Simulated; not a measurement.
# Ta/BP/Ta: the effect of an inserted layer, part 2 of 3

What does a monolayer at the interface do to tunnelling in Ta/BP/Ta? Both electrodes are Ta bcc(001); the barrier is BP zinc blende(001) (B and B faces). In the first transport cell, after relaxation, the nearest pair of electrode and barrier is Ta–B at 2.46 Å, at a slant, at the lower face and Ta–B at 2.46 Å, at a slant, at the upper one. Added layers are forced onto the same net, whatever their own spacing. All share a net of side 3.31 Å, which strains the lower electrode by +0.0 % and the barrier by +2.9 %, against typed lattice constants near PBE's. The first steps treat the bulk electrodes alone.

PBE DFT, plane waves, PAW files (the session's first sound run).

So far, transmission at the Fermi level (a spin, zone mean): step 4 (transmission over a wide range of energy, inserted clean, atomic planes in the …) 0.0258; step 5 (conductance, inserted clean, atomic planes in the barrier 9) 0.0326.

### 6. Relaxation, 18 atoms, inserted 1 monolayer of Au at the left face

This step: PBE DFT, plane waves, PAW files.

System of this step: Ta/1 monolayer of Au/BP/Ta. The cell holds 18 atoms: 8 Ta, 1 Au, 5 B and 4 P. Its edges and angles: a = 3.310 Å, b = 3.310 Å, c = 39.104 Å, α = 90.0°, β = 90.0°, γ = 90.0°. Vacuum lies along c.

The new interface needs a relaxation of its own, since bond lengths at the faces set the dipole and the overlap. A short slab in vacuum serves: only the barrier and the layers next to it are taken over, and later cells can add or drop layers in the barrier's middle. The dipole correction removes the field that unlike faces would set up across the vacuum.

File input.yaml:

```yaml
crystal:
  lattice:
    - [3.31, 0.0, 0.0]
    - [0.0, 3.31, 0.0]
    - [0.0, 0.0, 39.1035485315]
  atoms:
    - { symbol: Ta, position: [0.5, 0.5, 0.2045850134] }
    - { symbol: Ta, position: [0.0, 0.0, 0.246908538] }
    - { symbol: Ta, position: [0.5, 0.5, 0.2892320627] }
    - { symbol: Ta, position: [0.0, 0.0, 0.3315555873] }
    - { symbol: Au, position: [0.5, 0.5, 0.3839277649] }
    - { symbol: B, position: [0.0, 0.0, 0.4120582042] }
    - { symbol: P, position: [0.5, 0.0, 0.4405611621] }
    - { symbol: B, position: [0.5, 0.5, 0.4690641199] }
    - { symbol: P, position: [0.0, 0.5, 0.4975670777] }
    - { symbol: B, position: [0.0, 0.0, 0.5260700355] }
    - { symbol: P, position: [0.5, 0.0, 0.5545729933] }
    - { symbol: B, position: [0.5, 0.5, 0.5830759511] }
    - { symbol: P, position: [0.0, 0.5, 0.6115789089] }
    - { symbol: B, position: [0.0, 0.0, 0.6400818667] }
    - { symbol: Ta, position: [0.5, 0.5, 0.6684444127] }
    - { symbol: Ta, position: [0.0, 0.0, 0.7107679373] }
    - { symbol: Ta, position: [0.5, 0.5, 0.753091462] }
    - { symbol: Ta, position: [0.0, 0.0, 0.7954149866] }
kpoints:
  mp_grid: { grid: [8, 8, 1] }
scf:
  occupations: { method: fermi_dirac, width: 0.1 }
  max_iter: 150
hamiltonian:
  xc: pbe
efield:
  axis: 3
  dipole_correction: true
relax:
  f_tol: 0.04
  max_steps: 60
output:
  forces: true
```

Launch:

```console
$ dft run input.yaml --threads 4 --pin off --max-ram 12288MiB --backend cpu --events-out ev --progress --plain --runs-dir out
```

The job ended after 2.1 min (4 threads of AMD EPYC 7R32 (Zen 2), shared host; peak memory 1.7 GiB; 8 min of CPU time).

Step by step:

```
step  energy less that of the first step (eV)  largest force component (eV/Å)
   1                                   0.0000                          1.7968
   2                                  -0.7733                          0.9914
   3                                  -1.0523                          0.4488
   4                                  -1.1314                          0.1952
   5                                  -1.1437                          0.1129
   6                                  -1.1465                          0.0455
   7                                  -1.1466                          0.0075
```

Forces are held to the 4 operations that the run works with; a distortion that breaks them can't arise in this run.

The atoms that moved most (Å):

```
atom     dx     dy      dz  length
 Ta1  0.000  0.000   0.508   0.508
Ta18  0.000  0.000  -0.395   0.395
 Ta4  0.000  0.000   0.364   0.364
 Ta2  0.000  0.000   0.347   0.347
 Ta3  0.000  0.000   0.333   0.333
Ta15  0.000  0.000  -0.269   0.269
Ta17  0.000  0.000  -0.227   0.227
 Au5  0.000  0.000  -0.222   0.222
```

This step gave:

| Property | Result |
| --- | --- |
| free energy | -96407.6454 eV |
| Fermi energy | 8.282 eV |

The largest force component on a free atom ends at 0.0075 eV/Å. At one or more of this run's solves the program warned of density in the dipole ramp over its bound, where dipole, forces and levels can be off.

### 7. Transmission over a wide range of energy, inserted 1 monolayer of Au at the left face, gap between the electrodes 12.54 Å

This step: PBE DFT, plane waves, PAW files; ballistic transmission by layer matching between semi-infinite leads.

System of this step: Ta/1 monolayer of Au/BP/Ta. The cell holds 32 atoms: 22 Ta, 1 Au, 5 B and 4 P. Its edges and angles: a = 3.310 Å, b = 3.310 Å, c = 59.974 Å, α = 90.0°, β = 90.0°, γ = 90.0°. Regions: left electrode, 11 atoms (11 Ta); barrier, 10 atoms (1 Au, 5 B and 4 P); right electrode, 11 atoms (11 Ta). Vacuum lies along c.

A wide window again for the changed junction, to set beside the clean one.

File input.yaml:

```yaml
crystal:
  lattice:
    - [3.31, 0.0, 0.0]
    - [0.0, 3.31, 0.0]
    - [0.0, 0.0, 59.9738389133]
  atoms:
    - { symbol: Ta, position: [0.0, 0.0, 0.1167175576] }
    - { symbol: Ta, position: [0.5, 0.5, 0.1445301326] }
    - { symbol: Ta, position: [0.0, 0.0, 0.1723427076] }
    - { symbol: Ta, position: [0.5, 0.5, 0.2001552826] }
    - { symbol: Ta, position: [0.0, 0.0, 0.2279678576] }
    - { symbol: Ta, position: [0.5, 0.5, 0.2557804326] }
    - { symbol: Ta, position: [0.0, 0.0, 0.2835930076] }
    - { symbol: Ta, position: [0.5, 0.5, 0.3114055827] }
[... 20 atom lines left out ...]
    - { symbol: Ta, position: [0.0, 0.0, 0.7998447174] }
    - { symbol: Ta, position: [0.5, 0.5, 0.8276572924] }
    - { symbol: Ta, position: [0.0, 0.0, 0.8554698674] }
    - { symbol: Ta, position: [0.5, 0.5, 0.8832824424] }
kpoints:
  mp_grid: { grid: [8, 8, 1] }
scf:
  occupations: { method: fermi_dirac, width: 0.1 }
  max_iter: 150
hamiltonian:
  xc: pbe
output:
  transmission:
    kmesh: [10, 10]
    e_range: [-2.5, 2.5]
    de: 0.1
    leads: [[4, 5], [26, 27]]
  dos: { projected: true, e_range: [-6, 5], de: 0.05 }
  write_potential: true
  write_density: true
  volumetric_format: npy
  elf: true
```

Elapsed: 5.3 min, on 4 threads; peak memory 5.1 GiB.

Numbers from this step:

```yaml
free_energy: -235459.2293 eV
fermi_energy: 12.65 eV
transmission_at_the_fermi_level_a_spin_zone_mean: 0.01089
channels_of_the_lower_lead: 2.27
channels_of_the_upper_lead: 2.27
potential_step_in_the_lower_lead: 17.5 meV
potential_step_in_the_upper_lead: 11.2 meV
```

One spin. Table of transmission, zone mean by energy, zero at the Fermi level:

```
energy (eV)  transmission, zone mean
      -2.50                   0.0179
      -2.30                   0.0485
      -2.00                   0.0119
      -1.80                   0.0396
      -1.50                   0.0546
      -1.30                   0.0282
      -1.20                   0.0562
      -1.10                   0.0340
      -0.80                   0.0155
      -0.60                   0.0113
      -0.40                   0.0298
      -0.10                   0.0119
       0.00                   0.0109
       0.10                   0.0148
       0.40                   0.0304
       0.60                   0.0108
       0.80                   0.0167
       1.00                   0.0674
       1.10                  0.00832
       1.30                   0.0104
       1.50                   0.0214
       1.80                   0.0339
       2.00                   0.0507
       2.30                    0.140
       2.40                    0.243
       2.50                    0.221
```

One spin. The open channels, zone mean by energy, zero at the Fermi level:

```
energy (eV)  lower lead  upper lead
      -2.50        0.87        0.87
      -2.40        0.87        0.87
      -2.20        0.87        0.87
      -2.10        0.79        0.79
      -2.00        0.55        0.55
      -1.80        0.75        0.75
      -1.70        0.75        0.75
      -1.60        0.95        0.95
      -1.40        1.97        1.97
      -1.30        2.29        2.29
      -1.10        2.19        2.19
      -1.00        2.27        2.27
      -0.90        2.23        2.23
      -0.70        2.27        2.27
      -0.60        2.35        2.35
      -0.50        2.51        2.51
      -0.30        2.91        2.91
      -0.20        3.03        3.03
      -0.10        2.59        2.59
       0.00        2.27        2.27
       0.10        2.35        2.35
       0.20        2.27        2.27
       0.30        1.75        1.75
       0.50        1.71        1.71
       0.60        1.47        1.47
       0.70        1.17        1.17
       0.90        1.02        1.02
       1.00        0.86        0.86
       1.10        0.78        0.78
       1.30         0.7         0.7
       1.40         0.7         0.7
       1.60        0.84        0.84
       1.70        1.12        1.12
       1.80         1.4         1.4
       2.00        1.56        1.56
       2.10        1.64        1.64
       2.20        1.52        1.52
       2.40        1.96        1.96
       2.50        2.28        2.28
```

Transmission over k1 and k2. At 0.0000 eV from the Fermi level.

Ten even steps from '_' (0.000) to '@' (0.109):
```
________......______
________......______
______..@@__@@..____
____________________
____::..______..::__
____________________
______..@@__@@..____
________......______
________......______
________++__++______
```
Columns: k1 (b1) from -0.5 to 0.4; rows upwards: k2 (b2) from -0.5 to 0.4.

Open channels of the lower lead over k1 and k2. At 0.0000 eV from the Fermi level.

Ten even steps from '_' (0.00) to '@' (5.00):
```
====__**%%@@%%**__==
____::::******::::__
==**::==******==::**
%%%%****::::::****%%
%%@@****::::::****@@
%%%%****::::::****%%
==**::==******==::**
____::::******::::__
====__**%%@@%%**__==
====__==%%%%%%==__==
```
Columns: k1 (b1) from -0.5 to 0.4; rows upwards: k2 (b2) from -0.5 to 0.4.

Projected DOS an atom over height of the atomic layer and energy from the Fermi level. Layers: Ta Ta Ta Ta Ta Ta Ta Ta Ta Ta Ta Au B P B P B P B P B Ta Ta Ta Ta Ta Ta Ta Ta Ta Ta Ta; projections on atoms miss part of the total, and the computed bands can run out at the top of the range; a column is the mean of 2 neighbouring layers, the last of those left over.

Ten even steps from '_' (0.04 states/eV) to '@' (2.87 states/eV), each cell a mean:
```
--::::::::............::::::::--
--::::......________..::..::..--
::..........______............::
::______..::______..::..______..
==..__....--________....____..==
**::::::..::________....::::::**
------==--::________..::--------
==++++++==::________..==++**++==
==++++==++..________::==========
==++++++++::________..==++==++==
++++++++==::________::==++++++++
==......--::..______::--......--
::......::....______::::......::
--::------......____..::::------
==--------::......__::--------==
::::::::::::......__..::::::::::
..::........__....__....::::::..
................::..............
__________--............________
__________==....::....__________
__________%%____......__________
__________@@........____________
```
Columns: height of the atomic layer (Å) from 7.83 to 52.1 (not evenly spaced); rows upwards: energy from the Fermi level (eV) from -6 to 2.65.

Electrostatic potential energy in the ca plane at fractional y = 0.500, with atoms of Ta and Au and B and P within 0.2 Å of it. With pseudopotentials it is smooth inside the atoms' cores, unlike the true potential.

Ten even steps from '0' (-54 eV) to '9' (15 eV), each cell a mean:
```
99999999999999999999999999996101599999997200
78999998778999998788999999998645899999998644
36899986435799985336899999767888999999867888
03799973002689962223799998414899999998512799
02699973001689952223799997302799999998401699
14799975214799973224899998646899999999645789
67899997657899987567999999988767899999988767
89999999889999999999999999997312699999997412
99999999999999999999999999995000589999996100
```
Columns run along c (16.0 Å, from fractional 0.32 to 0.58 of the cell; values clipped at the 3rd and 97th percentile), rows up along a (3.3 Å). Atoms in or near the plane, at fractional coordinates: Ta at (0.37, 0.50), Au at (0.42, 0.50), B at (0.48, 0.50), P at (0.50, 0.00), B at (0.55, 0.50), P at (0.57, 0.00).

ELF in the ca plane at fractional y = 0.500, with atoms of Ta and Au and B and P within 0.2 Å of it. It is the smooth field of the valence electrons, not physical close to the nuclei.

Ten even steps from '0' (0.01) to '9' (0.93), each cell a mean:
```
24554454224664322211210000268501662000168611
22355532222344333332210002489975531001379976
65235424665223334554210024469985310013458986
57324226547313345765320145314763100135413664
37324226327412346775420146202652000136301553
66235326667323335664310135447974200024436875
43245423443234334443210013479986420012469987
13455543112554333222210001379833651000269843
45544455435664222111210000267201662000157300
```
Columns run along c (16.0 Å, from fractional 0.32 to 0.58 of the cell), rows up along a (3.3 Å). Atoms in or near the plane, at fractional coordinates: Ta at (0.37, 0.50), Au at (0.42, 0.50), B at (0.48, 0.50), P at (0.50, 0.00), B at (0.55, 0.50), P at (0.57, 0.00).

Valence density in the ca plane at fractional y = 0.500, with atoms of Ta and Au and B and P within 0.2 Å of it. It is the smooth field of the valence electrons, not physical close to the nuclei.

Ten steps, logarithmic in the rise over the least value, from '0' (0 e/Å³) to '9' (12 e/Å³), each cell a mean:
```
22222221222222222112221100000123422331000013
22333222222333222223443210001123443321000123
24665322224666421236776310012234432110011234
36777522235777521247998521112333321000012333
36777522236777621258998521113333321000012333
35776422225777521247887421012334432100012334
23554222223454322234664210001233443210001223
22222222222222222122222110000123433321000123
22212221122112222111111100000023312331000013
```
Columns run along c (16.0 Å, from fractional 0.30 to 0.56 of the cell), rows up along a (3.3 Å). Atoms in or near the plane, at fractional coordinates: Ta at (0.31, 0.50), Ta at (0.37, 0.50), Au at (0.42, 0.50), B at (0.48, 0.50), P at (0.50, 0.00), B at (0.55, 0.50).

At the Fermi level the transmission is 0.011, as a zone mean for one spin on this coarse mesh. In the worse lead the potential repeats within 18 meV, which the program lets pass.

### 8. Conductance on a fine mesh, inserted 1 monolayer of Au at the left face, gap between the electrodes 12.54 Å

The conductance of the changed junction, on the mesh and energies of the first conductance run.

input.yaml: that of step 7 with these lines changed.

```diff
@@ -47,10 +47,5 @@
   transmission:
-    kmesh: [10, 10]
-    e_range: [-2.5, 2.5]
-    de: 0.1
+    kmesh: [22, 22]
+    e_range: [-0.26, 0.27]
+    de: 0.0375
     leads: [[4, 5], [26, 27]]
-  dos: { projected: true, e_range: [-6, 5], de: 0.05 }
-  write_potential: true
-  write_density: true
-  volumetric_format: npy
-  elf: true
```

Wall time 9.2 min (4 threads); peak memory 4.2 GiB.

Numbers from this step:

One spin. Transmission, zone mean against energy, zero at the Fermi level:

```
energy (eV)  transmission, zone mean
     -0.260                   0.0208
     -0.223                   0.0294
     -0.185                   0.0184
     -0.147                   0.0165
     -0.110                   0.0228
     -0.072                   0.0198
     -0.035                   0.0191
      0.003                   0.0314
      0.040                   0.0198
      0.077                   0.0174
      0.115                   0.0189
      0.152                   0.0152
      0.190                   0.0150
      0.228                   0.0173
      0.265                   0.0159
```

One spin. Table of open channels, zone mean by energy, zero at the Fermi level:

```
energy (eV)  lower lead  upper lead
     -0.260        3.02        3.01
     -0.223        2.96        2.96
     -0.185        2.86        2.86
     -0.147        2.70        2.70
     -0.110        2.66        2.66
     -0.072        2.58        2.58
     -0.035        2.57        2.57
      0.003        2.50        2.50
      0.040        2.42        2.42
      0.077        2.31        2.31
      0.115        2.21        2.21
      0.152        2.15        2.15
      0.190        2.11        2.11
      0.228        2.03        2.03
      0.265        2.01        2.01
```

Transmission over k1 and k2. At 0.0025 eV from the Fermi level; zeros and values more than six decades under the largest are shown at that floor.

log10 of the mean of each cell. Values, 12 rows by 16 columns:
```
-2.7 -2.5 -2.7 -3.6 -3.7 -2.3 -1.6 -1.6 -1.9 -1.6 -1.7 -2.8 -4.0 -3.2 -2.6 -2.5
-2.1 -2.5 -3.3 -4.6 -4.1 -2.4 -1.7 -1.3 -1.4 -1.4 -1.9 -2.8 -4.1 -4.1 -3.1 -2.4
-2.5 -3.0 -3.7 -1.2 -1.1 -2.0 -1.5 -1.3 -1.7 -1.3 -1.7 -1.9 -0.9 -1.8 -3.7 -2.8
-2.8 -2.7 -3.0 -1.2 -1.1 -1.5 -1.0 -0.7 -1.1 -0.8 -1.0 -1.7 -0.9 -1.8 -2.9 -2.7
-2.1 -2.2 -2.5 -2.5 -2.1 -1.5 -1.0 -0.5 -0.9 -0.6 -1.1 -1.8 -2.2 -2.6 -2.4 -2.2
-2.3 -2.3 -2.0 -1.5 -1.3 -1.4 -1.5 -3.5 -3.7 -3.4 -1.4 -1.5 -1.3 -1.6 -2.1 -2.3
-2.1 -2.2 -2.3 -1.9 -1.5 -1.5 -1.4 -2.4 -3.3 -2.2 -1.3 -1.5 -1.6 -2.1 -2.3 -2.2
-2.4 -2.4 -2.8 -3.1 -2.7 -1.5 -0.8 -0.3 -0.7 -0.4 -0.9 -1.9 -2.9 -3.1 -2.6 -2.4
-3.0 -3.3 -3.5 -0.9 -0.8 -1.7 -1.2 -1.4 -1.9 -1.2 -1.3 -1.6 -0.6 -1.5 -3.4 -3.2
-2.1 -2.5 -3.5 -3.6 -3.0 -2.4 -1.7 -1.3 -1.4 -1.4 -2.0 -2.5 -3.2 -3.5 -3.3 -2.4
-2.6 -2.6 -2.9 -4.2 -4.0 -2.3 -1.7 -1.5 -1.6 -1.5 -1.8 -2.8 -4.3 -3.5 -2.8 -2.6
-2.5 -2.5 -2.8 -3.4 -3.4 -2.2 -1.4 -1.5 -2.0 -1.4 -1.5 -3.0 -3.5 -3.1 -2.8 -2.4
```
Columns: k1 (b1) from -0.5 to 0.455; rows upwards: k2 (b2) from -0.5 to 0.455.

G = 1.7e13 S/m² (1/G = 0.0606 Ω µm²), 0.69 times the clean junction, a change inside the error estimates. The largest error estimate is 51 %, from the mesh across the current. In the worse lead the potential repeats within 18 meV, which the program lets pass, though it still puts 35 % of error on the junction's conductance through them.

### 9. Relaxation, 19 atoms, inserted 2 monolayer of W at the left face

This step: PBE DFT, plane waves, PAW files.

System of this step: Ta/2 monolayer of W/BP/Ta. The cell holds 19 atoms: 8 Ta, 2 W, 5 B and 4 P. Cell: a = 3.310 Å, b = 3.310 Å, c = 41.813 Å, α = 90.0°, β = 90.0°, γ = 90.0°. Vacuum lies along c.

File input.yaml:

```yaml
crystal:
  lattice:
    - [3.31, 0.0, 0.0]
    - [0.0, 3.31, 0.0]
    - [0.0, 0.0, 41.8130445371]
  atoms:
    - { symbol: Ta, position: [0.5, 0.5, 0.1913278521] }
    - { symbol: Ta, position: [0.0, 0.0, 0.2309088015] }
    - { symbol: Ta, position: [0.5, 0.5, 0.2704897509] }
    - { symbol: Ta, position: [0.0, 0.0, 0.3100707003] }
    - { symbol: W, position: [0.5, 0.5, 0.368058202] }
    - { symbol: W, position: [0.0, 0.0, 0.4238494037] }
    - { symbol: B, position: [0.5, 0.5, 0.4501569833] }
    - { symbol: P, position: [0.0, 0.5, 0.4768129422] }
    - { symbol: B, position: [0.0, 0.0, 0.503468901] }
    - { symbol: P, position: [0.5, 0.0, 0.5301248598] }
    - { symbol: B, position: [0.5, 0.5, 0.5567808187] }
    - { symbol: P, position: [0.0, 0.5, 0.5834367775] }
    - { symbol: B, position: [0.0, 0.0, 0.6100927364] }
    - { symbol: P, position: [0.5, 0.0, 0.6367486952] }
    - { symbol: B, position: [0.5, 0.5, 0.663404654] }
    - { symbol: Ta, position: [0.0, 0.0, 0.6899292997] }
    - { symbol: Ta, position: [0.5, 0.5, 0.7295102491] }
    - { symbol: Ta, position: [0.0, 0.0, 0.7690911985] }
    - { symbol: Ta, position: [0.5, 0.5, 0.8086721479] }
kpoints:
  mp_grid: { grid: [8, 8, 1] }
scf:
  occupations: { method: fermi_dirac, width: 0.1 }
  max_iter: 150
hamiltonian:
  xc: pbe
efield:
  axis: 3
  dipole_correction: true
relax:
  f_tol: 0.04
  max_steps: 60
output:
  forces: true
```

Wall time 4.5 min (4 threads); peak memory 1.9 GiB; 18 min of CPU time.

Step by step:

```
step  energy less that of the first step (eV)  largest force component (eV/Å)
   1                                   0.0000                          2.4800
   2                                  -1.0763                          1.8569
   3                                  -2.0289                          1.4127
   4                                  -3.0198                          1.0933
   5                                  -3.6796                          1.1568
   6                                  -4.2262                          0.6819
   7                                  -4.5901                          0.4858
   8                                  -4.9068                          0.3614
   9                                  -5.1012                          0.2080
  10                                  -5.2498                          0.1412
  11                                  -5.2877                          0.0899
  12                                  -5.2884                          0.0145
  13                                  -5.2884                          0.0145
```

Forces are held to the 4 operations that the run works with; a distortion that breaks them can't arise in this run.

The atoms that moved most (Å):

```
atom     dx     dy      dz  length
 Ta1  0.000  0.000   1.523   1.523
 Ta4  0.000  0.000   1.383   1.383
 Ta3  0.000  0.000   1.339   1.339
 Ta2  0.000  0.000   1.332   1.332
Ta19  0.000  0.000  -0.748   0.748
Ta16  0.000  0.000  -0.621   0.621
Ta18  0.000  0.000  -0.579   0.579
Ta17  0.000  0.000  -0.555   0.555
```

The largest force component on a free atom ends at 0.015 eV/Å. At one or more of this run's solves the program warned of density in the dipole ramp over its bound, where dipole, forces and levels can be off.

(Continued in part 3 of 3.)

[Logs are printed without paths, hosts, clocks, repeated set-up lines and the standing remarks that a program may print on its own settings, such as how far it seeks lower states.]

[Hosts, paths, dates, database ids (printed as entryN), source tags and the programs' standing remarks are cut or masked in the printed files.]
